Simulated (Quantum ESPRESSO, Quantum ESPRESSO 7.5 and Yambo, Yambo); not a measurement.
# SnSe2 (P-3m1): the gap under hydrostatic strain

Aim: the gap of SnSe2 (P-3m1) under hydrostatic strain, by PBE and G0W0.

Calculated with Quantum ESPRESSO 7.5 and Yambo 5.3.0; PBE and many-body steps on it, plane waves.

**1. The starting structure**

The structure is trigonal, space group P-3m1 (No. 164). The conventional cell has a = 3.811 Å, b = 3.811 Å, c = 6.136 Å, α = 90.00°, β = 90.00°, γ = 120.00°. Nearest to Sn lie 6 Se at 2.68 Å. Se has 3 Sn at 2.68 Å nearest. Farther neighbours and most contacts between anions are not listed.

The cell and positions come from the Crystallography Open Database and are kept as given unless a step says otherwise.

**2. Ground state**

This step: Quantum ESPRESSO 7.5; DFT, PBE, plane waves, norm-conserving pseudopotentials.

The ground-state density comes first.

pw.in

```
&control
  calculation = 'scf'
  prefix = 'x'
  outdir = 'o'
  pseudo_dir = 'pseudo'
/
&system
  ibrav = 0
  nat = 3
  ntyp = 2
  ecutwfc = 104.0
  nbnd = 40
  force_symmorphic = .true.
/
&electrons
  conv_thr = 1e-10
  electron_maxstep = 80
  mixing_beta = 0.5
/
ATOMIC_SPECIES
  Sn 118.71 Sn.upf
  Se 78.971 Se.upf
CELL_PARAMETERS angstrom
  3.8110000000 0.0000000000 0.0000000000
  -1.9055000000 3.3004228138 0.0000000000
  0.0000000000 0.0000000000 6.1360000000
ATOMIC_POSITIONS crystal
  Sn 0.0000000000 0.0000000000 0.0000000000
  Se 0.3333333333 0.6666666667 0.2490000000
  Se 0.6666666667 0.3333333333 0.7510000000
K_POINTS automatic
  6 6 4 0 0 0
```

Run with:

```bash
$ OMP_NUM_THREADS=1 mpirun -n 4 pw.x -nk 4 -in pw.in > pw.out
```

Log:

```text
Program PWSCF v.7.5 starts

     This program is part of the open-source Quantum ESPRESSO suite
     for quantum simulation of materials; please cite
         "P. Giannozzi et al., J. Phys.:Condens. Matter 21 395502 (2009);
         "P. Giannozzi et al., J. Phys.:Condens. Matter 29 465901 (2017);
         "P. Giannozzi et al., J. Chem. Phys. 152 154105 (2020);
     in publications or presentations arising from this work. More details at
     Message from routine setup:
[...]
The total energy is the sum of the following terms:
     one-electron contribution =   -1579.13469456 Ry
     hartree contribution      =     738.42451349 Ry
     xc contribution           =    -169.53423192 Ry
     ewald contribution        =    -786.01304688 Ry

     convergence has been achieved in  10 iterations

     XML data file, charge density, pseudopotentials, collected wavefunctions

=------------------------------------------------------------------------------=
   JOB DONE.
=------------------------------------------------------------------------------=
[key lines of the parts left out:]
!    total energy              =   -1796.25745988 Ry
```

Elapsed: 30 s, on 4 MPI ranks of Arm Neoverse V2, shared host; peak memory 0.57 GiB; 2 min of CPU time.

Numbers from this step:

- total energy: -24439.3278 eV
- gap: 0.8204 eV
- k of the valence top: 0, 0, 0
- k of the conduction bottom: 0, -0.5, 0.25
- least direct gap: 1.102 eV

The gap is indirect, with the least direct gap 0.28 eV higher.

**3. Empty states on the mesh, 6×6×4 mesh, 87 bands**

The sums over transitions need many empty states on a uniform mesh; this step solves for them.

Edit pw.in of step 2 so:

```diff
@@ -1,3 +1,3 @@
 &control
-  calculation = 'scf'
+  calculation = 'nscf'
   prefix = 'x'
@@ -11,3 +11,3 @@
   ecutwfc = 104.0
-  nbnd = 40
+  nbnd = 87
   force_symmorphic = .true.
@@ -15,5 +15,6 @@
 &electrons
-  conv_thr = 1e-10
+  conv_thr = 1e-9
   electron_maxstep = 80
-  mixing_beta = 0.5
+  diago_full_acc = .true.
+  diago_thr_init = 5e-6
 /
```

Log:

```text
[banner, memory and clock lines left out]
Program PWSCF v.7.5 starts

     Atomic positions and unit cell read from directory:
     o/x.save/

     Message from routine setup:
     using ibrav=0 with symmetry is DISCOURAGED, use correct ibrav instead

     G-vector sticks info

     bravais-lattice index     =            0
     lattice parameter (alat)  =       7.2017  a.u.
     unit-cell volume          =     520.8234 (a.u.)^3
     number of atoms/cell      =            3
     number of atomic types    =            2
     number of electrons       =        70.00
[...]
45.6776  46.9938  48.4321  48.4321  48.5781  48.9071  48.9072

          k = 0.0000 0.0000-0.3105 (  9374 PWs)   bands (ev):

  -197.4159-197.4159-136.9154-136.9154-136.9154-136.9154-136.8683-136.8683
[...]
37.9087  37.9087  39.5069  39.5069  39.8996  39.8996  40.3755  41.4510
    41.4510  41.8057  41.9618  41.9618  42.0695  42.0695  42.7345  44.7572
    47.3628  47.6973  47.7923  49.4319  49.4320  49.6218  50.0551

          k = 0.0000 0.1925 0.0000 (  9328 PWs)   bands (ev):

     [... further k-points ...]

     highest occupied, lowest unoccupied level (ev):     9.7169   10.5374

     XML data file, pseudopotentials, collected wavefunctions
```

Run time: 29 s. Hardware: 4 MPI ranks; peak memory 0.54 GiB; 1.9 min of CPU time.

This step gave:

```yaml
gap: 0.8204 eV
k_of_the_valence_top: 0, 0, 0
k_of_the_conduction_bottom: 0, -0.5, 0.25
least_direct_gap: 1.102 eV
k_points_computed: 24
lowest_point_of_the_top_converged_band_above_the_valence_top: 36.32 eV
```

On this mesh the gap is 0.820 eV.

**4. Conversion and set-up**

This step: Yambo 5.3.0; conversion and set-up on PBE, plane waves, norm-conserving pseudopotentials.

The states are converted to the many-body program's format and the q mesh is built.

Run with:

```bash
$ (cd o/x.save; p2y > p2y.log; mv SAVE ../..); yambo > setup.log
```

Log:

```text
 Yambo, version 5.3.0

 [02] CORE Variables Setup
 =========================

  [02.01] Unit cells
  ==================

  Cell kind             :  HCP
  Atoms in the cell     :  Sn  Se
  number of Sn atoms    :  1
  number of Se atoms    :  2

  List of atomic masses
  Mass of Sn    :  118.7100
  Mass of Se    :  78.97100

  List of atomic coordinates    : [cc]
  Sn1       :  0.000000  0.000000  0.000000  order 1
  Se1       : -0.36009E-09   4.1579       2.8872      order 2
  Se2       :  3.600873  2.078965  8.708115  order 3

[...]
Q [ 1]         [rlu]:  0.000000  0.000000  0.000000
 Q [ 2]         [rlu]:  0.000000  0.000000  0.250000
 Q [ 3]         [rlu]:  0.000000  0.000000 -0.500000
[...]
Q [ 8]         [rlu]: -0.48026E-17  0.33333      0.25000
 Q [ 9]         [rlu]: -0.48026E-17  0.33333     -0.50000
 Q [10]         [rlu]:  0.72039E-17 -0.50000       0.0000
     [... 12 further rows ...]
 Q [23]         [rlu]: -0.48026E-17  0.33333     -0.25000
 Q [24]         [rlu]: -0.166667  0.500000 -0.250000

  [03.01] X indexes
  =================

   [03.01.01] Sigma indexes
   ========================

 [06] Game Over & Game summary
```

**5. G0W0, strain +0 %**

G0W0 replaces the xc potential by the self-energy, built once from these orbitals. Only a window of levels is corrected, while the sums run over the empty bands that the input names.

This step: G0W0 on PBE, plane waves, norm-conserving pseudopotentials.

gw1.in

```
HF_and_locXC
gw0
dyson
ppa
em1d
rim_cut
RandQpts= 1000000
RandGvec= 1 RL
EXXRLvcs= 104 Ry
VXCRLvcs= 416 Ry
Chimod= "HARTREE"
% BndsRnXp
 1 | 87 |
%
NGsBlkXp= 7 Ry
% LongDrXp
 1 | 1 | 1 |
%
% GbndRnge
 1 | 87 |
%
DysSolver= "n"
ExtendOut
PPAPntXp= 27.21138 eV
% QPkrange
 1 | 1 | 34 | 37 |
 11 | 11 | 34 | 37 |
%
```

Run with:

```bash
$ OMP_NUM_THREADS=1 mpirun -n 4 yambo -F gw1.in -J gw1 -C gw1 > gw1.log
```

Log:

```text
 Yambo, version 5.3.0

 [02] CORE Variables Setup
 =========================

  [... cell, symmetries and grids as in the set-up ...]

  [02.05] Energies & Occupations
  ==============================

  [X] === General ===
  [X] Electronic Temperature                        :  0.000000  0.000000 [eV K]
  [X] Bosonic    Temperature                        :  0.000000  0.000000 [eV K]
  [X] Finite Temperature mode                       : no
  [X] El. density                                   :  0.90699E+24 [cm-3]
  [X] Fermi Level                                   :  9.716934 [eV]

  [X] === Gaps and Widths ===
  [X] Conduction Band Min                           :  0.820424 [eV]
  [X] Valence Band Max                              :  0.000000 [eV]
  [X] Filled Bands                                  :   35
  [X] Empty Bands                                   :   36   87
  [X] Direct Gap                                    :  1.102341 [eV]
  [X] Direct Gap localized at k                     :  1
  [X] Indirect Gap                                  :  0.820424 [eV]
  [X] Indirect Gap between kpts                     :   1  11
  [X] Last valence band width                       :  1.518116 [eV]
  [X] 1st conduction band width                     :  1.733949 [eV]

 [03] Transferred momenta grid and indexing
 ==========================================

 IBZ Q-points                                      :  24
 BZ  Q-points                                      :  144

 K/Q-points units:
 rlu = crystal or reduced units; cc = cartesian coordinates; iku = interal k-units

 Q [ 1]         [rlu]:  0.000000  0.000000  0.000000
 Q [ 2]         [rlu]:  0.000000  0.000000  0.250000
 Q [ 3]         [rlu]:  0.000000  0.000000 -0.500000
[...]
Q [ 8]         [rlu]: -0.48026E-17  0.33333      0.25000
 Q [ 9]         [rlu]: -0.48026E-17  0.33333     -0.50000
 Q [10]         [rlu]:  0.72039E-17 -0.50000       0.0000
     [... 12 further rows ...]
 Q [23]         [rlu]: -0.48026E-17  0.33333     -0.25000
 Q [24]         [rlu]: -0.166667  0.500000 -0.250000

 [04] Coloumb potential Random Integration (RIM)
 ===============================================

  [04.01] RIM initialization
  ==========================

  * Diagonal components only detected *

  8 x (sBL volume)        :  0.026459 [a.u.]
  sBZ random points       :  1000000
  Points outside the sBZ  :   7994252
  RL volume               :  0.476266 [a.u.]
  Integrated volume       :  0.476608 [a.u.]

  [04.02] RIM integrals
  =====================

  Gamma point sphere radius             :  0.054052 [a.u.]
  Points outside the sphere             :   799587
  [Int_sBZ(q=0) 1/q^2]*(Vol_sBZ)^(-1/3) =:  7.696149
                                 should be <:  7.795600

  Summary of Coulomb integrals for non-metallic bands |Q|[au] RIM/Bare

  Q [1] 0.100000E-4 0.987243 * Q [2] 0.135468 0.997796
[...]
X matrix size                                    :  159
  X band range                                     :    1   87
  X e/h energy range                               : -1.000000 -1.000000 [eV]
  X Time ordering                                  : R
  X Hxc Kernel                                     : HARTREE
  X Drude frequency                                :  0.000000  0.000000
  X poles                                          :  100.0000 [o/o]
  RL vectors in the sum                            :  11187
  [r,Vnl] included                                 : yes
  Field direction                                  :  0.577350E-5  0.577350E-5  0.577350E-5
  BZ energy Double Grid                            : no
  BZ energy DbGd points                            : 0
  BZ Q point size factor                           : -1.000000
  X Optical Averaged directions                    : none

 [07] Local Exchange-Correlation + Non-Local Fock
 ================================================

 [VXC] Plane waves :   74661
 [EXS] Plane waves :   9355

 QP @ state[ 1 ] K range:  1  1
 QP @ state[ 1 ] b range:   34   37
 QP @ state[ 2 ] K range:  11  11
 QP @ state[ 2 ] b range:   34   37

 [xc] Functional : Perdew, Burke & Ernzerhof(X)+Perdew, Burke & Ernzerhof(C)
 [xc] LIBXC used to calculate xc functional
  PP Number of Atomic Species                      :  2
  NLCC RL compoments                               :   74661
  PP Number of Atomic Species                      :  2
  NLCC RL compoments                               :   74661

 [xc] E_xc :  -68.37157 [Ha]
      E_xc :  -136.7431 [Ry]

  Local XC kind (lXC) : Perdew, Burke & Ernzerhof(X)+Perdew, Burke & Ernzerhof(C)
  Non-Local XC kind (nlXC) : Hartree-Fock

  Corrections @ K [1] :  [eV]
 <34|nlXC|34> = -16.57737 -0.10564E-16 <34|lXC|34> = -14.59622 -0.18882E-15
 <35|nlXC|35> = -16.90525 -0.63631E-17 <35|lXC|35> = -14.68004  0.18882E-15
 <36|nlXC|36> = -10.76699  0.13993E-17 <36|lXC|36> = -13.90060 -0.37770E-15
[...]
Corrections @ K [11] :  [eV]
[...]
<36|nlXC|36> = -9.797682 -0.40530E-17 <36|lXC|36> = -12.93788 -0.16520E-15
 <37|nlXC|37> = -7.008141 -0.30977E-17 <37|lXC|37> = -11.15853 -0.23602E-16

 [08] Dyson equation: Newton solver
 ==================================

  [08.01] G0W0 (W PPA)
  ====================

  [  GW  ] Bands range     :    1   87
  [GW/PPA] G damping       :  0.100000 [eV]

  QP @ state[ 1 ] K range:  1  1
  QP @ state[ 1 ] b range:   34   37
  QP @ state[ 2 ] K range:  11  11
  QP @ state[ 2 ] b range:   34   37

   Sc/G bands                                       :    1   87
   Sc/G damping                                     :  0.100000 ev
   Sc bands terminator                              : no
   Sx RL components                                 :   9355

   QP @ state[ 1 ] K range                          :  1  1
   QP @ state[ 1 ] b range                          :   34   37
   QP @ state[ 2 ] K range                          :  11  11
   QP @ state[ 2 ] b range                          :   34   37
   GF energies kind                                 : Perdew, Burke & Ernzerhof(X)+Perdew, Burke & Ernzerhof(C)
   GF WF`s kind                                     : Perdew, Burke & Ernzerhof(X)+Perdew, Burke & Ernzerhof(C)
   Xs energies kind                                 : Perdew, Burke & Ernzerhof(X)+Perdew, Burke & Ernzerhof(C)
   Xs WF`s kind                                     : Perdew, Burke & Ernzerhof(X)+Perdew, Burke & Ernzerhof(C)

 [11] Game Over & Game summary
```

Numbers from this step:

| Item | Value |
| --- | --- |
| G0W0 gap on the points computed | 1.430 eV |
| starting gap on the mesh | 0.8204 eV |
| k of the valence top | 0, 0, 0 |
| k of the conduction bottom | 0, -0.5, 0.25 |
| least direct G0W0 gap on the computed points | 1.762 eV |
| Z at the valence top | 0.7844 |
| Z at the conduction bottom | 0.8021 |

The gap on the mesh goes from 0.82 eV to 1.43 eV, a correction of +0.61 eV.

**6. G0W0, strain -1 %**

The cell differs from the one that the last finished run ended in (a 3.811 → 3.773 Å, b 3.811 → 3.773 Å, c 6.136 → 6.075 Å).

gw2.in, as its differences from gw1.in of step 5:

```diff
@@ -14,3 +14,3 @@
 %
-NGsBlkXp= 7 Ry
+NGsBlkXp= 159 RL
 % LongDrXp
```

Run with:

```bash
$ OMP_NUM_THREADS=1 mpirun -n 4 yambo -F gw2.in -J gw2 -C gw2 > gw2.log
```

Log:

```text
 Yambo, version 5.3.0

 [02] CORE Variables Setup
 =========================

  [... cell, symmetries and grids as in the set-up ...]

  [02.05] Energies & Occupations
  ==============================

  [X] === General ===
  [X] Electronic Temperature                        :  0.000000  0.000000 [eV K]
  [X] Bosonic    Temperature                        :  0.000000  0.000000 [eV K]
  [X] Finite Temperature mode                       : no
  [X] El. density                                   :  0.93476E+24 [cm-3]
[...]
QP @ state[ 1 ] b range                          :   34   37
   QP @ state[ 2 ] K range                          :  11  11
   QP @ state[ 2 ] b range                          :   34   37
   GF energies kind                                 : Perdew, Burke & Ernzerhof(X)+Perdew, Burke & Ernzerhof(C)
   GF WF`s kind                                     : Perdew, Burke & Ernzerhof(X)+Perdew, Burke & Ernzerhof(C)
   Xs energies kind                                 : Perdew, Burke & Ernzerhof(X)+Perdew, Burke & Ernzerhof(C)
   Xs WF`s kind                                     : Perdew, Burke & Ernzerhof(X)+Perdew, Burke & Ernzerhof(C)

 [11] Game Over & Game summary
```

Numbers from this step:

* G0W0 gap on the points computed: 1.469 eV
* starting gap on the mesh: 0.8429 eV
* k of the valence top: 0, 0, 0
* k of the conduction bottom: 0, -0.5, 0.25
* least direct G0W0 gap on the computed points: 1.936 eV

The gap on the mesh goes from 0.84 eV to 1.47 eV, a correction of +0.63 eV.

Ground state, empty states and screening of this cell were made anew, as for the first cell; those steps are not shown. 

[end of part 1 of 2]

[Paths, hosts, dates, memory and timing lines, banners, echoed tables and standing remarks are left out of the program output.]

[Logs are printed without paths, hosts, clocks, repeated set-up lines and the standing remarks that a program may print on its own settings, such as how far it seeks lower states.]

[Runs of the session that timed out or met a known fault of the program may be left out.]

[Hosts, paths, dates, database ids (printed as entryN), source tags and the programs' standing remarks are cut or masked in the printed files.]
